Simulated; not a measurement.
## Quasiparticle gap of InF3 (R-3c)

How far does one-shot GW move the LDA gap of InF3 (R-3c)?

Calculated with an electronic-structure code; LDA, then G0W0 on it, plane waves, PAW.

### Step 1. Set-up

The structure is trigonal, space group R-3c (No. 167). Conventional cell: a = 5.410 Å, b = 5.410 Å, c = 14.378 Å, α = 90.00°, β = 90.00°, γ = 120.00°. Nearest to In lie 6 F at 2.05 Å. Nearest to F lie 2 In at 2.05 Å. Farther neighbours and most contacts between anions are not listed.

The cell and positions come from the Crystallography Open Database and are kept as given unless a step says otherwise.

The logs state that the PAW files were generated under PBE.

### Step 2. Bands along the symmetry lines

Levels along a band path and on the mesh show where this functional puts the band edges.

This step: DFT, LDA, plane waves, PAW; PAW set soft_1.

File input.yaml:

```yaml
crystal:
  lattice:
    - [2.70515, 1.5618190807, 4.7925]
    - [-2.70515, 1.5618190807, 4.7925]
    - [0.0, -3.1236381614, 4.7925]
  atoms:
    - { symbol: In, position: [0.0, 0.0, 0.0] }
    - { symbol: In, position: [0.5, 0.5, 0.5] }
    - { symbol: F, position: [0.8584, 0.6416, 0.25] }
    - { symbol: F, position: [0.25, 0.8584, 0.6416] }
    - { symbol: F, position: [0.6416, 0.25, 0.8584] }
    - { symbol: F, position: [0.1416, 0.3584, 0.75] }
    - { symbol: F, position: [0.75, 0.1416, 0.3584] }
    - { symbol: F, position: [0.3584, 0.75, 0.1416] }
kpoints:
  mp_grid: { grid: [6, 6, 6] }
  band_path:
    path:
      - [[0.0, 0.0, 0.0], [0.5, 0.5, 0.5], [0.76253126, 0.23746874, 0.5]]
      - [[0.5, -0.23746874, 0.23746874], [0.5, 0.0, 0.0], [0.0, 0.0, 0.0], [0.36873437, -0.36873437, 0.0]]
      - [[0.63126563, 0.0, 0.36873437], [0.5, 0.0, 0.5], [0.0, 0.0, 0.0]]
    npoints: 10
hamiltonian:
  xc: lda
  pseudopotentials: { kind: paw, paw: { folder: soft_1 }, xc_functional: pbe }
scf:
  occupations: { method: fermi_dirac, width: 0.02 }
  n_extra_bands: 6
output:
  eigenvalues: true
  write_density: true
  write_potential: true
  elf: true
  volumetric_format: npy
```

Launch:

```bash
dft run input.yaml --threads 4 --pin off --max-ram 138240MiB --backend cuda --events-out ev --progress --plain --runs-dir out --devices 1 --max-vram 26GiB
```

Numbers of over 12 decimals in the logs are rounded to 6 here.

The log of the run:

```text
scf.n_extra_bands = 6 over 34 filled bands (N_el = 68.0): the run solves 40 bands
GPUs: using 1 of 1 available (devices: 1).
Engine: dft, x86_64-unknown-linux-gnu
Pseudopotentials: kind: paw
Pseudopotential: In, paw, valence charge 13, recommended cutoff 420 eV (normal), soft_1/In.paw
Pseudopotential: F, paw, valence charge 7, recommended cutoff 420 eV (normal), soft_1/F.paw
Functional definition: SPW92
  exchange = slater_x
  correlation = pw_c
device memory: the entry about to start is reckoned to put 2.3 GiB on a device that reports 58.0 GiB free (of which the cap on the GPU budget leaves the run 26.0 GiB)
GPU FFT provider: cuFFT
GPU libraries: cuBLAS 13.8.2, cuFFT 12.4.0, cuSOLVER 12.3.4
Crystal: 8 atoms, lattice volume = 121.489 Å³
Basis set: ecut = 420 eV, 2351 PW (Γ)
Bands: 40, of which v1, the nominal top of the filled ones, is band 34 counted from 1 (33 counted from 0)
Symmetry: 12 space group operations
Space group: R-3c (ITA 167), of the structure as read, at distance tolerance 5.0e-5 Å
k-points: 32 of 216
Non-local potential: In, projectors of the file, l = 0: 2, l = 1: 2, l = 2: 2, l = 3: 1
Non-local potential: F, projectors of the file, l = 0: 2, l = 1: 2, l = 2: 1
PAW form: soft (Blöchl's): semilocal exchange-correlation on the pseudo side does not see the compensation charge
PAW frozen core: In, regenerated for the run's functional, and the local potential with it (the file was generated under x = pbe(κ = 0.804, μ = 0.219515), c = pbe(β = 0.066725))
PAW frozen core: F, regenerated for the run's functional, and the local potential with it (the file was generated under x = pbe(κ = 0.804, μ = 0.219515), c = pbe(β = 0.066725))
PAW one-centre angular grid: In, 590 points (default); XC on 64 Gauss nodes
PAW one-centre angular grid: F, 110 points (default); XC on 64 Gauss nodes
Initial density: superposition of atomic densities (chi_scale 0.1, normalization cell, long waves kept (reshape's long-wave potential 0.04 eV rms))
Initial wavefunctions: pseudopotential atomic-orbital guess
GPU buffer pool allocated for 64000 grid points (all kernels)
GPU transforms: local potential and band sums: pruned to the plane-wave sphere, on 40×40×40
Functional: x = slater, c = lda
SCF iter   1: F=—  HF=-15684.045380 eV  |F-HF|=—  |Δ(HF+E_count)|=         —  Δρ=1.05e-1  dr2=9.85e0  ethr=3.10e-3  ⟨swp⟩=6.3  Hψ=5164  notcnv=0
preconditioner: auto → Resta (q_TF=auto, 2.477 Å⁻¹)  ε∞=3.4  [insulator: Δε(μ)=3.117 eV  Ē_g=17.805 eV  σ=0.020 eV  W_gap=1.00  n_scr=26 (ndim 8)  ℏωp=27.8 eV  f_vac=0.163  D(μ)=0.00/eV (n_scr^D=0)  ε∞_Penn≈3.4]
SCF iter   2: F=—  HF=-15680.643237 eV  |F-HF|=—  |Δ(HF+E_count)|=    3.40e0  Δρ=3.48e-2  dr2=1.31e0  ethr=3.10e-3  ⟨swp⟩=3.0  Hψ=3028  notcnv=0  defer=64
SCF iter   3: F=—  HF=-15680.123186 eV  |F-HF|=—  |Δ(HF+E_count)|=   5.20e-1  Δρ=1.27e-2  dr2=2.37e-1  ethr=1.92e-3  ⟨swp⟩=2.7  Hψ=2466  notcnv=0  defer=64
SCF iter   4: F=—  HF=-15679.993933 eV  |F-HF|=—  |Δ(HF+E_count)|=   1.29e-1  Δρ=2.60e-3  dr2=1.60e-2  ethr=3.48e-4  ⟨swp⟩=3.2  Hψ=2591  notcnv=0  defer=64
SCF iter   5: F=—  HF=-15679.989487 eV  |F-HF|=—  |Δ(HF+E_count)|=   4.45e-3  Δρ=9.17e-4  dr2=1.51e-3  ethr=2.35e-5  ⟨swp⟩=3.2  Hψ=2085  notcnv=0  defer=64
SCF iter   6: F=—  HF=-15679.989850 eV  |F-HF|=—  |Δ(HF+E_count)|=   3.62e-4  Δρ=1.49e-4  dr2=3.77e-5  ethr=2.21e-6  ⟨swp⟩=2.8  Hψ=2278  notcnv=0  defer=64
SCF iter   7: F=—  HF=-15679.989981 eV  |F-HF|=—  |Δ(HF+E_count)|=   1.31e-4  Δρ=4.82e-5  dr2=1.91e-6  ethr=5.54e-8  ⟨swp⟩=2.1  Hψ=1975  notcnv=0  defer=63
SCF iter   8: F=-15679.989982 eV  HF=-15679.989982 eV  |F-HF|=9.09e-8  |Δ(HF+E_count)|=   1.64e-6  Δρ=7.33e-6  dr2=6.72e-8  ethr=1.47e-10  ⟨swp⟩=9.1  Hψ=5209  notcnv=0
SCF 1 converged in 8 iterations: F = -15679.989982 eV  dr2 = 6.72e-8
  greatest PAW one-centre occupation: 0.994 electrons in one spin orbital (limit 2), on the In atom at site 1 (counted from 0), in its partial waves of l = 2
device memory: the entry about to start is reckoned to put 4.8 GiB on a device that reports 56.8 GiB free (of which the cap on the GPU budget leaves the run 26.0 GiB)
NSCF: frozen V_eff on 73 k-points, pencils in batches of 32, up to order 176
SCF converged after 8 iterations
Free energy (F): -15679.989982 eV
Harris-Foulkes:  -15679.989982 eV  (|F-HF|=9.09e-8)
Internal energy: -15679.989982 eV  (E = F + TS)
E sigma→0 (E₀):  -15679.989982 eV
Fermi energy:    2.789166 eV
--- Per-component energies (eV) ---
  E_band       = -444.055913
  E_kinetic    = 1620.482117
  E_local      = -6670.391550  (includes V_loc(G=0)·N_el)
  E_nonlocal   = 1204.675884
  E_hartree    = 2587.577798
  E_xc         = -726.869919
  E_vxc        = -755.832312  (∫ρ·V_xc dr)
  E_paw        = -9303.677387  (= ΣΔE_a)
  E_vpaw       = -1018.160534  (= ΣTr[D̂ρ^β])
  E_aug_tail   = 0.005180  (compensation charges beyond the density's cutoff)
  E_ewald      = -4393.040685
  E_core_change = 1.248579  (= ΣΔE_core)
  E_smearing   = -0.000000  (= −TS)
  E_closure    = 0.000000  (closes the sum)
  Σ components = -15679.989982   (vs F -15679.989982, Δ=0.00e0)
--- Band table (eV; the first three rows and the last of 32) ---
  k-point 0: bands = [... 30 lower, 0.5642, 0.5642, 0.6121, 0.6121, 4.8883, 10.8300, 11.4255, 12.0961, ... 2 higher]
  k-point 1: bands = [... 30 lower, 0.4872, 0.5004, 0.5376, 0.5587, 5.2887, 10.1134, 11.6059, 11.7107, ... 2 higher]
  k-point 2: bands = [... 30 lower, 0.3001, 0.3446, 0.4695, 0.5120, 6.2790, 8.8745, 11.4639, 12.1274, ... 2 higher]
  k-point 31: bands = [... 30 lower, 0.4049, 0.4049, 0.4049, 0.4049, 7.4604, 7.4604, 12.1945, 12.1945, ... 2 higher]
```

Wall time 6.9 s (1 × NVIDIA H100 80GB HBM3 (shared by 3 runs) with 4 threads of AMD EPYC 7R13 (Zen 3), shared host); peak memory 0.94 GiB.

This step gave:

- filled bands: 34
- gap: 4.240 eV
- valence top at: F
- conduction bottom at: Γ
- least direct gap: 4.276 eV

Over mesh and path the gap is 4.240 eV, from k = (0.500, 0.000, 0.500) to k = Γ. The least direct gap found is 4.276 eV, at k = Γ.

The electronic bands at the labelled points (eV, zero at the top of the highest nominally filled band):

```
     point  band 31  band 32  band 33  band 34  band 35  band 36  band 37  band 38
         Γ    -0.08    -0.08    -0.04    -0.04     4.24    10.18    10.78    11.45
   halfway    -0.28    -0.28    -0.12    -0.12     5.05     8.75    11.47    11.47
         T    -0.24    -0.24    -0.24    -0.24     6.81     6.81    11.55    11.55
   halfway    -0.30    -0.30    -0.21    -0.21     7.15     7.15    10.73    10.73
        H2    -0.30    -0.30    -0.14    -0.14     7.49     7.49    10.11    10.11
jump to H0    -0.30    -0.30    -0.14    -0.14     7.49     7.49    10.11    10.11
   halfway    -0.31    -0.31    -0.18    -0.18     7.13     7.13    10.61    10.61
         L    -0.29    -0.29    -0.21    -0.21     6.89     6.89    11.05    11.05
   halfway    -0.28    -0.24    -0.14    -0.11     5.08     8.87    10.84    11.32
         Γ    -0.08    -0.08    -0.04    -0.04     4.24    10.18    10.78    11.45
   halfway    -0.36    -0.19    -0.18    -0.11     5.42     8.66    10.46    11.39
        S0    -0.28    -0.26    -0.24    -0.10     7.19     7.67     9.95    10.78
jump to S2    -0.28    -0.26    -0.24    -0.10     7.19     7.67     9.95    10.78
   halfway    -0.29    -0.28    -0.09    -0.05     6.93     8.35     9.79    10.69
         F    -0.30    -0.29    -0.07     0.00     6.85     8.67     9.70    10.66
   halfway    -0.35    -0.19    -0.12    -0.03     5.33     9.12    10.54    10.93
         Γ    -0.08    -0.08    -0.04    -0.04     4.24    10.18    10.78    11.45
```

ELF in the ac plane of the conventional cell at fractional y = 0.000, with atoms of In and F within 0.2 Å of it. It is the smooth field of the valence electrons, not physical close to the nuclei.

Ten even steps from '_' (0.00) to '@' (0.80), each cell a mean:
```
__..::--**##++::________....__
....==%%@@@@@@++__________....
__..**@@@@@@%%--______________
____::==++==::____..__________
____________..==**##**==..____
____________==@@@@%%@@%%==..__
____________==%%@@%%@@%%==____
________..____::==++==::______
____--**##**==..______________
__..**@@@@@@@@==______________
....--##@@@@@@++________......
__..::::==++--..________....__
__..::..________==**##++::..__
......________::%%@@@@@@##::..
______________..**@@@@@@%%--__
__________....__..--++++--..__
______::++####++::____________
____::##@@%%%%@@##::__________
____::**@@@@%%@@**..__________
______..--++++--..__....______
________________::++####++..__
______________::##@@@@@@%%--__
......________::##@@@@%%++::..
__..::..________::==++--::..__
```
Columns run along a (5.4 Å), rows up along c (14.4 Å), edges of the conventional cell, whose origin can differ from the input's. Atoms in or near the plane, at fractional coordinates: In at (0.00, 0.50), In at (0.00, 0.00), F at (0.61, 0.75), F at (0.39, 0.25).

Valence density in the ac plane of the conventional cell at fractional y = 0.000, with atoms of In and F within 0.2 Å of it. It is the smooth field of the valence electrons, not physical close to the nuclei.

Values in units of 1e0 e/Å³, 24 rows by 15 columns, each cell a mean:
```
6.4 3.5 0.9 0.5 0.7 0.6 0.2 0.1 0.0 0.0 0.0 0.1 0.4 2.0 5.3
0.7 0.5 0.6 2.3 5.9 4.7 1.2 0.2 0.0 0.0 0.0 0.1 0.1 0.3 0.6
0.1 0.1 0.4 1.6 4.1 3.2 0.9 0.2 0.0 0.0 0.0 0.1 0.1 0.1 0.1
0.0 0.0 0.1 0.2 0.3 0.3 0.1 0.1 0.1 0.1 0.0 0.0 0.0 0.0 0.0
0.0 0.0 0.0 0.0 0.0 0.0 0.1 0.3 0.7 0.9 0.5 0.2 0.0 0.0 0.0
0.0 0.0 0.0 0.0 0.0 0.0 0.2 1.2 6.1 9.5 4.3 0.7 0.1 0.0 0.0
0.0 0.0 0.0 0.0 0.0 0.0 0.2 0.9 4.2 6.5 3.0 0.6 0.1 0.0 0.0
0.0 0.0 0.0 0.0 0.0 0.1 0.1 0.2 0.3 0.4 0.2 0.1 0.0 0.0 0.0
0.0 0.0 0.1 0.3 0.7 0.6 0.2 0.1 0.1 0.0 0.0 0.0 0.0 0.0 0.0
0.1 0.1 0.5 2.3 6.0 4.7 1.2 0.2 0.1 0.0 0.0 0.1 0.1 0.1 0.1
1.6 0.9 0.6 1.7 4.0 3.2 0.9 0.2 0.0 0.0 0.0 0.1 0.2 0.5 1.3
8.3 4.6 1.2 0.4 0.3 0.3 0.1 0.0 0.0 0.0 0.1 0.1 0.4 2.6 6.9
6.4 3.5 0.8 0.2 0.1 0.0 0.0 0.0 0.1 0.4 0.7 0.6 0.6 2.0 5.3
0.7 0.4 0.2 0.1 0.1 0.0 0.0 0.1 0.5 2.8 6.2 4.0 1.1 0.4 0.6
0.1 0.1 0.1 0.1 0.0 0.0 0.0 0.1 0.4 1.9 4.2 2.9 0.7 0.2 0.1
0.0 0.0 0.0 0.0 0.0 0.1 0.1 0.1 0.1 0.2 0.3 0.2 0.1 0.0 0.0
0.0 0.0 0.0 0.1 0.3 0.7 0.8 0.4 0.1 0.1 0.0 0.0 0.0 0.0 0.0
0.0 0.0 0.1 0.3 2.0 7.7 8.8 2.9 0.5 0.1 0.0 0.0 0.0 0.0 0.0
0.0 0.0 0.0 0.2 1.4 5.2 6.0 2.0 0.4 0.1 0.0 0.0 0.0 0.0 0.0
0.0 0.0 0.0 0.1 0.2 0.3 0.4 0.2 0.1 0.1 0.1 0.0 0.0 0.0 0.0
0.0 0.0 0.0 0.0 0.0 0.0 0.0 0.1 0.2 0.4 0.7 0.5 0.2 0.1 0.0
0.1 0.1 0.1 0.1 0.0 0.0 0.0 0.1 0.5 2.7 6.3 4.1 1.0 0.2 0.1
1.6 0.9 0.3 0.1 0.1 0.0 0.0 0.1 0.4 1.9 4.1 2.8 0.9 0.6 1.3
8.3 4.6 1.1 0.2 0.1 0.0 0.0 0.0 0.1 0.2 0.3 0.3 0.5 2.7 6.9
```
Columns run along a (5.4 Å), rows up along c (14.4 Å), edges of the conventional cell, whose origin can differ from the input's. Atoms in or near the plane, at fractional coordinates: In at (0.00, 0.50), In at (0.00, 0.00), F at (0.61, 0.75), F at (0.39, 0.25).

(Part 1 of 2 ends here.)

[Paths, hosts, dates, memory and timing lines, banners, echoed tables and standing remarks are left out of the program output.]

[Logs are printed without paths, hosts, clocks, repeated set-up lines and the standing remarks that a program may print on its own settings, such as how far it seeks lower states.]

[Runs of the session that timed out or met a known fault of the program may be left out.]

[Cells called generated may have been cut or substituted from an entry of the Crystallography Open Database or the Materials Project.]

[Hosts, paths, dates, database ids (printed as entryN), source tags and the programs' standing remarks are cut or masked in the printed files.]

[Where an RPA ε∞ is given, it is that of the G0W0 mesh and is not shown converged in it. Names of k-points follow the symmetry that the program found, which can be lower than the space group named. Band edges on a path are those of the sampled points; other points can move an edge, and change direct to indirect where valleys lie close.]

[Hybrid gaps are those of their k-mesh and are not shown converged in it.]
